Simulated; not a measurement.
# Stack of 2H-MoSe2 under Hf2CF2 MXene, shifted by a third of the diagonal in a perpendicular field

What dipole does a perpendicular field induce in the stack of 2H-MoSe2 under Hf2CF2 MXene, shifted by a third of the diagonal? A positive field points along +c.

Method: plane-wave DFT, PBE-D4, built-in PAW.

## (1) The structure

The cell holds 8 atoms: 2 Se, 1 Mo, 2 F, 2 Hf and 1 C. Its edges and angles: a = 3.304 Å, b = 3.304 Å, c = 53.022 Å, α = 90.0°, β = 90.0°, γ = 120.0°. Regions: layer 1: 2H-MoSe2, 3 atoms (2 Se and 1 Mo); layer 2: Hf2CF2 MXene, 5 atoms (2 F, 2 Hf and 1 C). Vacuum lies along c.

## (2) Relaxing the slab

The starting cell is a guess, so the in-plane lattice and the atoms are relaxed first, with the slab cut off from its images along the normal.

input.yaml

```yaml
crystal:
  lattice:
    - [3.3045, 0.0, 0.0]
    - [-1.65225, 2.8617809468, 0.0]
    - [0.0, 0.0, 53.0217460784]
  atoms:
    - { symbol: Se, position: [0.3333333333, 0.6666666667, 0.3960639087] }
    - { symbol: Mo, position: [0.0, 0.0, 0.4293621678] }
    - { symbol: Se, position: [0.3333333333, 0.6666666667, 0.4626604269] }
    - { symbol: F, position: [0.6666666667, 0.3333333333, 0.5173549666] }
    - { symbol: Hf, position: [0.0, 0.0, 0.5361696889] }
    - { symbol: C, position: [0.3333333333, 0.6666666667, 0.560645529] }
    - { symbol: Hf, position: [0.6666666667, 0.3333333333, 0.585121369] }
    - { symbol: F, position: [0.0, 0.0, 0.6039360913] }
  periodic: [true, true, false]
kpoints:
  mp_grid: { grid: [12, 12, 1] }
hamiltonian:
  xc: pbe
  dispersion: d4
scf:
  occupations: { method: fermi_dirac, width: 0.05 }
  convergence: { dr2_threshold: 1.0e-09 }
relax:
  f_tol: 0.004
  max_steps: 90
  cell: {}
output:
  write_potential: true
  write_density: true
  volumetric_format: npy
```

Launch:

```console
dft run input.yaml --threads 4 --pin off --max-ram 6144MiB --backend cpu --events-out ev --progress --plain --runs-dir out
```

Numbers of over 12 decimals in the logs are rounded to 6 here.

The program printed:

```text
Warning: relax.cell: scf.convergence.dr2_threshold = 1e-9 eV is looser than the 1.81030776785e-10 eV advised for a relaxation that steers and ends on the stress (1e-10 eV for each atom of the cell: 8, times the square of relax.cell.stress_2d_tol = 0.05 N/m over 21.0 Å (the atoms' height at the walk's start and 5 Å past either face), 2.378e-2 GPa, over a crystal's default 0.05). What an SCF threshold leaves in a stress goes as its square root, and in the free energy as the threshold itself, and one threshold admits the most on a small cell: [figures from the program's tests cut] Set scf.convergence.dr2_threshold to 1.81030776785e-10 eV or tighter. [rest of the remark cut]
Engine: dft, aarch64-unknown-linux-gnu
Pseudopotentials: kind: paw
Pseudopotential: Se, paw, valence charge 16, recommended cutoff 420 eV (normal), Se.paw
Pseudopotential: Mo, paw, valence charge 14, recommended cutoff 420 eV (normal), Mo.paw
Pseudopotential: F, paw, valence charge 7, recommended cutoff 420 eV (normal), F.paw
Pseudopotential: Hf, paw, valence charge 26, recommended cutoff 420 eV (normal), Hf.paw
Pseudopotential: C, paw, valence charge 4, recommended cutoff 420 eV (normal), C.paw
Functional definition: PBE
  parameter kappa = 0.804
  parameter beta = 0.066725
  exchange = pbe_x(kappa = kappa, mu = beta*pi^2/3)
  correlation = pbe_c(beta = beta)
Crystal: 8 atoms, lattice volume = 501.414 Å³
Basis set: ecut = 420 eV, 9969 PW (Γ), exchange–correlation on 48×48×720 points (8 copies of the dense FFT grid, shifted against one another)
Bands: 70, of which v1, the nominal top of the filled ones, is band 58 counted from 1 (57 counted from 0)
Symmetry: 6 space group operations
Space group: P3m1 (ITA 156), of the structure as read, at distance tolerance 7.9e-5 Å
k-points: 19 of 144 (time reversal used)
Non-local potential: Se, projectors of the file, l = 0: 2, l = 1: 2, l = 2: 3, l = 3: 1
Non-local potential: Mo, projectors of the file, l = 0: 3, l = 1: 2, l = 2: 2, l = 3: 1
Non-local potential: F, projectors of the file, l = 0: 2, l = 1: 2, l = 2: 1
Non-local potential: Hf, projectors of the file, l = 0: 3, l = 1: 2, l = 2: 2, l = 3: 3
Non-local potential: C, projectors of the file, l = 0: 2, l = 1: 2, l = 2: 1
PAW form: soft (Blöchl's): semilocal exchange-correlation on the pseudo side does not see the compensation charge
PAW one-centre angular grid: Se, 590 points (default); XC on 64 Gauss nodes
PAW one-centre angular grid: Mo, 590 points (default); XC on 64 Gauss nodes
PAW one-centre angular grid: F, 110 points (default); XC on 64 Gauss nodes
PAW one-centre angular grid: Hf, 590 points (default); XC on 64 Gauss nodes
PAW one-centre angular grid: C, 110 points (default); XC on 64 Gauss nodes
Initial density: superposition of atomic densities (neutral atoms: chi_scale 0, normalization atom), corrected by the library's trained network
Initial wavefunctions: pseudopotential atomic-orbital guess
Functional: x = pbe(κ = 0.804, μ = 0.219515), c = pbe(β = 0.066725)
SCF iter   1: F=—  HF=-49212.517383 eV  |F-HF|=—  |Δ(HF+E_count)|=         —  Δρ=3.61e-3  dr2=5.48e-1  ethr=1.77e-3  ⟨swp⟩=12.4  Hψ=7592  notcnv=0  defer=17
preconditioner: auto → LDOS  [insulator: Δε(μ)=0.118 eV  Ē_g=11.638 eV  σ=0.050 eV  W_gap=0.52  n_scr=36 (ndim 8)  ℏωp=13.7 eV  f_vac=0.735  D(μ)=1.24/eV (n_scr^D=10)  ε∞_Penn≈2.4  β→1.0]
SCF iter   2: F=—  HF=-49214.042894 eV  |F-HF|=—  |Δ(HF+E_count)|=    1.53e0  Δρ=2.60e-2  dr2=9.79e1  ethr=4.72e-4  ⟨swp⟩=5.6  Hψ=3193  notcnv=0  defer=60  recentre
SCF iter   3: F=—  HF=-49212.503246 eV  |F-HF|=—  |Δ(HF+E_count)|=    1.54e0  Δρ=2.85e-3  dr2=5.22e-1  ethr=4.72e-4  ⟨swp⟩=4.9  Hψ=2684  notcnv=0  defer=51
SCF iter   4: F=—  HF=-49212.489886 eV  |F-HF|=—  |Δ(HF+E_count)|=   1.34e-2  Δρ=2.45e-3  dr2=3.57e-1  ethr=4.50e-4  ⟨swp⟩=2.8  Hψ=1836  notcnv=0  defer=43
SCF iter   5: F=—  HF=-49212.477675 eV  |F-HF|=—  |Δ(HF+E_count)|=   1.22e-2  Δρ=6.71e-4  dr2=4.42e-3  ethr=3.08e-4  ⟨swp⟩=2.9  Hψ=1696  notcnv=0  defer=44
SCF iter   6: F=—  HF=-49212.478979 eV  |F-HF|=—  |Δ(HF+E_count)|=   1.30e-3  Δρ=3.80e-4  dr2=6.19e-3  ethr=3.81e-6  ⟨swp⟩=3.2  Hψ=2674  notcnv=0  defer=44
SCF iter   7: F=—  HF=-49212.480917 eV  |F-HF|=—  |Δ(HF+E_count)|=   1.94e-3  Δρ=7.00e-4  dr2=3.86e-2  ethr=3.81e-6  ⟨swp⟩=3.1  Hψ=2908  notcnv=0  defer=45  recentre
SCF iter   8: F=—  HF=-49212.478859 eV  |F-HF|=—  |Δ(HF+E_count)|=   2.06e-3  Δρ=1.45e-4  dr2=2.33e-3  ethr=3.81e-6  ⟨swp⟩=2.8  Hψ=2494  notcnv=0  defer=45
SCF iter   9: F=—  HF=-49212.478864 eV  |F-HF|=—  |Δ(HF+E_count)|=   4.90e-6  Δρ=6.66e-5  dr2=2.21e-4  ethr=2.01e-6  ⟨swp⟩=2.0  Hψ=1598  notcnv=0  defer=45
SCF iter  10: F=—  HF=-49212.478857 eV  |F-HF|=—  |Δ(HF+E_count)|=   6.79e-6  Δρ=3.04e-5  dr2=3.81e-5  ethr=1.90e-7  ⟨swp⟩=2.2  Hψ=1972  notcnv=0  defer=45
SCF iter  11: F=—  HF=-49212.478855 eV  |F-HF|=—  |Δ(HF+E_count)|=   1.83e-6  Δρ=1.21e-5  dr2=6.57e-6  ethr=3.28e-8  ⟨swp⟩=2.6  Hψ=2354  notcnv=0  defer=45
SCF iter  12: F=—  HF=-49212.478658 eV  |F-HF|=—  |Δ(HF+E_count)|=   1.97e-4  Δρ=5.32e-6  dr2=1.46e-6  ethr=5.66e-9  ⟨swp⟩=2.9  Hψ=2349  notcnv=0  defer=45
SCF iter  13: F=—  HF=-49212.478658 eV  |F-HF|=—  |Δ(HF+E_count)|=   1.34e-7  Δρ=2.23e-6  dr2=1.28e-7  ethr=1.26e-9  ⟨swp⟩=2.6  Hψ=2388  notcnv=0  defer=45
SCF iter  14: F=—  HF=-49212.478658 eV  |F-HF|=—  |Δ(HF+E_count)|=   1.04e-8  Δρ=8.27e-7  dr2=1.27e-8  ethr=1.10e-10  ⟨swp⟩=3.1  Hψ=2722  notcnv=0  defer=45
SCF iter  15: F=—  HF=-49212.478658 eV  |F-HF|=—  |Δ(HF+E_count)|=   2.58e-8  Δρ=3.81e-7  dr2=1.67e-9  ethr=1.09e-11  ⟨swp⟩=3.1  Hψ=2948  notcnv=0  defer=45
SCF iter  16: F=-49212.478658 eV  HF=-49212.478658 eV  |F-HF|=7.20e-10  |Δ(HF+E_count)|=   6.58e-9  Δρ=2.16e-7  dr2=9.08e-10  ethr=1.00e-12  ⟨swp⟩=13.0  Hψ=12029  notcnv=0
SCF 1 converged in 16 iterations: F = -49212.478658 eV  dr2 = 9.08e-10
  greatest PAW one-centre occupation: 1.000 electrons in one spin orbital (limit 2), on the Se atom at site 2 (counted from 0), in its partial waves of l = 2
relax step   1: F+E_penalty+E_count = -49212.47865807 eV  Δ(F+E_penalty+E_count) = +0.000e0 eV  max|allowed force component| = 4.571e0 eV/Å  Δτ_max = 0.0000 Å  P = +0.504 N/m  Ω = 501.414 Å³  fix = [c, alpha, beta]  reactions: c +0.000 N/m  (16 SCF iters, accepted)
Crystal: 8 atoms, lattice volume = 496.071 Å³
Basis set: ecut = 420 eV, 9849 PW (Γ), exchange–correlation on 48×48×720 points (8 copies of the dense FFT grid, shifted against one another)
Initial density: handed on by an earlier stage of this run
Initial wavefunctions: those handed on with the density
[...]
relax step   5: F+E_penalty+E_count = -49213.78427743 eV  Δ(F+E_penalty+E_count) = -1.879e-3 eV  max|allowed force component| = 3.102e-2 eV/Å  Δτ_max = 0.0480 Å  P = +0.032 N/m  Ω = 491.244 Å³  energy of the carried Pulay correction = +4.196e-3 eV  fix = [c, alpha, beta]  reactions: c +0.000 N/m  (12 SCF iters, accepted)
relax step   6: F+E_penalty+E_count = -49213.78444963 eV  Δ(F+E_penalty+E_count) = -1.722e-4 eV  max|allowed force component| = 1.028e-2 eV/Å  Δτ_max = 0.0074 Å  P = +0.018 N/m  Ω = 491.106 Å³  energy of the carried Pulay correction = +4.253e-3 eV  fix = [c, alpha, beta]  reactions: c +0.000 N/m  (10 SCF iters, accepted)
relax step   7: F+E_penalty+E_count = -49213.78441199 eV  Δ(F+E_penalty+E_count) = +3.765e-5 eV  max|allowed force component| = 3.531e-3 eV/Å  Δτ_max = 0.0007 Å  P = -0.036 N/m  Ω = 491.204 Å³  energy of the carried Pulay correction = +4.212e-3 eV  fix = [c, alpha, beta]  reactions: c -0.000 N/m  (8 SCF iters, accepted)
relax step   8: F+E_penalty+E_count = -49213.78064192 eV  Δ(F+E_penalty+E_count) = +3.770e-3 eV  max|allowed force component| = 3.527e-3 eV/Å  Δτ_max = 0.0000 Å  P = -0.113 N/m  Ω = 491.204 Å³  fix = [c, alpha, beta]  reactions: c -0.000 N/m  stress off target by 1.13e-1 N/m on what of the cell is left free  SCF on the basis re-selected at this cell (its energy is not comparable with the rows above)  (8 SCF iters)
relax step   9: F+E_penalty+E_count = -49213.78076407 eV  Δ(F+E_penalty+E_count) = -1.221e-4 eV  max|allowed force component| = 5.182e-3 eV/Å  Δτ_max = 0.0009 Å  P = -0.016 N/m  Ω = 490.959 Å³  energy of the carried Pulay correction = +1.047e-4 eV  fix = [c, alpha, beta]  reactions: c -0.000 N/m  (8 SCF iters, accepted)
relax step  10: F+E_penalty+E_count = -49213.78077867 eV  Δ(F+E_penalty+E_count) = -1.460e-5 eV  max|allowed force component| = 1.322e-4 eV/Å  Δτ_max = 0.0002 Å  P = +0.000 N/m  Ω = 490.928 Å³  energy of the carried Pulay correction = +1.181e-4 eV  fix = [c, alpha, beta]  reactions: c +0.000 N/m  (7 SCF iters, accepted)
iter 1 solved again at ethr=3.15e-7 eV; its pass at ethr=3.10e-3 eV (dr2=3.65e-4 eV) is discarded
SCF iter   1: F=—  HF=-49213.780781 eV  |F-HF|=—  |Δ(HF+E_count)|=         —  Δρ=3.79e-6  dr2=2.83e-8  ethr=3.15e-7  ⟨swp⟩=6.7  Hψ=13955  notcnv=0
eigensolver tolerance schedule: the retry pair's looser diagonalisation over-reported the residual by 12890.86 of it (diagonalisation noise at an unbounded share of the residual, at the tolerance the schedule requests for it); recorded, not acted on — ethr = c·dr2/N_el stays at c = 1.0e-1
SCF iter   2: F=—  HF=-49213.780645 eV  |F-HF|=—  |Δ(HF+E_count)|=   1.35e-4  Δρ=5.16e-6  dr2=1.97e-7  ethr=2.44e-11  ⟨swp⟩=7.1  Hψ=6291  notcnv=0
SCF iter   3: F=—  HF=-49213.780645 eV  |F-HF|=—  |Δ(HF+E_count)|=   1.42e-8  Δρ=3.15e-6  dr2=1.18e-7  ethr=2.44e-11  ⟨swp⟩=4.0  Hψ=2732  notcnv=0
SCF iter   4: F=—  HF=-49213.780645 eV  |F-HF|=—  |Δ(HF+E_count)|=   1.12e-8  Δρ=1.39e-6  dr2=7.99e-9  ethr=2.44e-11  ⟨swp⟩=3.0  Hψ=2296  notcnv=0
SCF iter   5: F=—  HF=-49213.780645 eV  |F-HF|=—  |Δ(HF+E_count)|=    0.00e0  Δρ=8.83e-7  dr2=9.48e-9  ethr=6.89e-12  ⟨swp⟩=3.1  Hψ=2433  notcnv=0
SCF iter   6: F=-49213.780645 eV  HF=-49213.780645 eV  |F-HF|=2.40e-10  |Δ(HF+E_count)|=   1.12e-9  Δρ=2.60e-7  dr2=2.69e-10  ethr=1.00e-12  ⟨swp⟩=17.1  Hψ=13453  notcnv=0
SCF 11 converged in 6 iterations: F = -49213.780645 eV  dr2 = 2.69e-10
relax step  11: F+E_penalty+E_count = -49213.78064530 eV  Δ(F+E_penalty+E_count) = +1.334e-4 eV  max|allowed force component| = 1.388e-4 eV/Å  Δτ_max = 0.0000 Å  P = -0.001 N/m  Ω = 490.928 Å³  fix = [c, alpha, beta]  reactions: c -0.000 N/m  stress off target by 1.29e-3 N/m on what of the cell is left free  SCF on the basis re-selected at this cell (its energy is not comparable with the rows above)  (6 SCF iters)
basis re-selected at this cell: Δ(F+E_penalty+E_count) = +1.334e-4 eV, ΔP = -0.001 N/m vs the last step (what re-selecting the basis moved, of the pressure what is left beyond the Pulay correction that the steps carried, after the strain that the cell walked since its last selection, with what the two solves' SCF thresholds leave and, on support functions, any second-order correction that the steps lacked; it is no m [...]
WARN: The output density's exchange-correlation potential varies sharply where the density is thin. Do not read a vacuum level from v_tot or v_xc, or from such a field of the output density. On a cell that repeats whose density bears no net charge and no dipole along the vacuum's axis use v_es (v_loc + v_h of the components); under efield.dipole_correction with no amplitude use v_es + v_field, which holds any externa [...]
SCF converged after 6 iterations
Free energy (F): -49213.780645 eV
Harris-Foulkes:  -49213.780645 eV  (|F-HF|=2.40e-10)
Internal energy: -49213.767865 eV  (E = F + TS)
E sigma→0 (E₀):  -49213.774255 eV
Entropy (-TS):   -0.012780 eV (-1.597 meV/atom)
Fermi energy:    -3.789203 eV
--- Per-component energies (eV) ---
  E_band       = -3095.695512
  E_kinetic    = 2031.907100
  E_local      = -1189121.619936  (includes V_loc(G=0)·N_el)
  E_nonlocal   = -3362.658325
  E_hartree    = 592789.293028
  E_xc         = -1202.404687
  E_vxc        = -1225.877156  (∫ρ·V_xc dr)
  E_paw        = -21378.180890  (= ΣΔE_a)
  E_vpaw       = 3003.967868  (= ΣTr[D̂ρ^β])
  E_aug_tail   = 0.002965  (compensation charges beyond the density's cutoff)
  E_ewald      = 571031.834134
  E_disp       = -1.941255  (pairwise vdW)
  E_smearing   = -0.012780  (= −TS)
  E_closure    = 0.000000  (closes the sum)
  Σ components = -49213.780645   (vs F -49213.780645, Δ=0.00e0)
--- Forces (eV/Å), atoms counted from 1 ---
  atom   1  Se     0.00000000    -0.00000000    -0.00009822
  atom   2  Mo    -0.00000000     0.00000000    -0.00006269
  atom   3  Se     0.00000000    -0.00000000     0.00013872
  atom   4  F      0.00000000     0.00000000    -0.00005006
  atom   5  Hf    -0.00000000    -0.00000000    -0.00003174
  atom   6  C      0.00000000    -0.00000000     0.00005759
  atom   7  Hf     0.00000000     0.00000000     0.00004106
  atom   8  F      0.00000000    -0.00000000     0.00000463
  max |Σ_I F_I| component: 7.16e-7 eV/Å
--- 2D stress c σ (N/m, compression-positive) ---
       -0.001293       0.000000      -0.000000
        0.000000      -0.001293      -0.000000
       -0.000000      -0.000000      -0.000000
  P = ½ c Tr σ = -0.0013 N/m
--- Band table (eV; the first three rows and the last of 19) ---
  k-point 0: bands = [... 54 lower, -6.2749, -6.2749, -5.5720, -3.5283, -3.5283, -3.1207, -2.2841, -2.2370, ... 8 higher]
  k-point 1: bands = [... 54 lower, -6.4366, -6.1626, -5.5929, -3.8394, -3.3651, -3.0704, -2.5271, -2.4797, ... 8 higher]
  k-point 2: bands = [... 54 lower, -6.8196, -6.2304, -5.7338, -4.4536, -3.1390, -2.9158, -2.8975, -2.8043, ... 8 higher]
  k-point 18: bands = [... 54 lower, -7.5246, -7.4129, -5.1863, -3.5972, -3.3139, -2.6959, -2.5375, -2.4805, ... 8 higher]
  the weakly bound empty levels are not read free of the cell's end (no_gap_told)
--- Relaxed structure (9 steps of the walk, 9 accepted, 2 SCFs on fresh bases) ---
  F+E_penalty+E_count = -49213.78064530 eV   max|allowed force component| = 1.388e-4 eV/Å   (the final SCF, on the basis selected at the relaxed cell)
  cell:  # Å, volume = 490.9282 Å³
    - [3.269766, 0, 0]
    - [-1.634883, 2.831700, 0]
    - [0, 0, 53.0217460784]
  atoms:
    - { symbol: Se, position: [0.333333, 0.666667, 0.395926] }
    - { symbol: Mo, position: [-2.2726083616843223e-17, -3.2381504885438743e-17, 0.427584] }
    - { symbol: Se, position: [0.333333, 0.666667, 0.459186] }
    - { symbol: F, position: [0.666667, 0.333333, 0.513824] }
    - { symbol: Hf, position: [-1.1555385338085776e-17, -3.238150488544095e-17, 0.539095] }
    - { symbol: C, position: [0.333333, 0.666667, 0.561695] }
    - { symbol: Hf, position: [0.666667, 0.333333, 0.584282] }
    - { symbol: F, position: [-4.76191567149409e-18, -3.2381504885440185e-17, 0.609722] }
```

Elapsed: 7.7 min, on 4 threads of Arm Neoverse N1, shared host; peak memory 1.5 GiB; 30 min of CPU time.

This run has no spin polarisation, although Mo can carry a moment.

Step by step:

```tsv
step	energy less that of the first step (eV)	largest force component (eV/Å)	volume (Å³)
1	0.0000	4.5714	501.41
2	-1.0238	1.8544	496.07
3	-1.2842	0.5250	486.41
4	-1.3037	0.2016	490.83
5	-1.3056	0.0310	491.24
6	-1.3058	0.0103	491.11
7	-1.3058	0.0035	491.20
8*	-1.3020	0.0035	491.20
9	-1.3021	0.0052	490.96
10	-1.3021	0.0001	490.93
11*	-1.3020	0.0001	490.93
```

Relaxation steps marked * repeat the geometry before them on a plane-wave basis chosen anew for their cell, so energy and pressure can jump there.

The run keeps the 6 symmetry operations that it works with, so distortions that break them were not tested.

```tsv
cell as run	before	after	change
a (Å)	3.304	3.270	-1.1 %
b (Å)	3.304	3.270	-1.1 %
```

The atoms that moved most (Å, along periodic axes as changes of fractional coordinates times the final cell, across vacuum about the mean position):

```tsv
atom	dx	dy	dz	length
F8	0.000	0.000	0.307	0.307
F4	0.000	0.000	-0.187	0.187
Se3	0.000	0.000	-0.184	0.184
Hf5	0.000	0.000	0.155	0.155
Mo2	0.000	0.000	-0.094	0.094
C6	0.000	0.000	0.056	0.056
Hf7	0.000	0.000	-0.044	0.044
Se1	0.000	0.000	-0.007	0.007
```

Numbers from this step:

```
energy at zero smearing : -49213.7743 eV
```

The lattice constant a goes from 3.304 to 3.270 Å.

(Part 1 of 3 ends here.)

[Logs are printed without paths, hosts, clocks, repeated set-up lines and the standing remarks that a program may print on its own settings, such as how far it seeks lower states.]

[Hosts, paths, dates, database ids (printed as entryN), source tags and the programs' standing remarks are cut or masked in the printed files.]

[Maps of the electrostatic potential energy from the program leave out the sawtooth potential of an applied field or a dipole correction, so their vacuum need not be flat; planar profiles and work functions include it.]
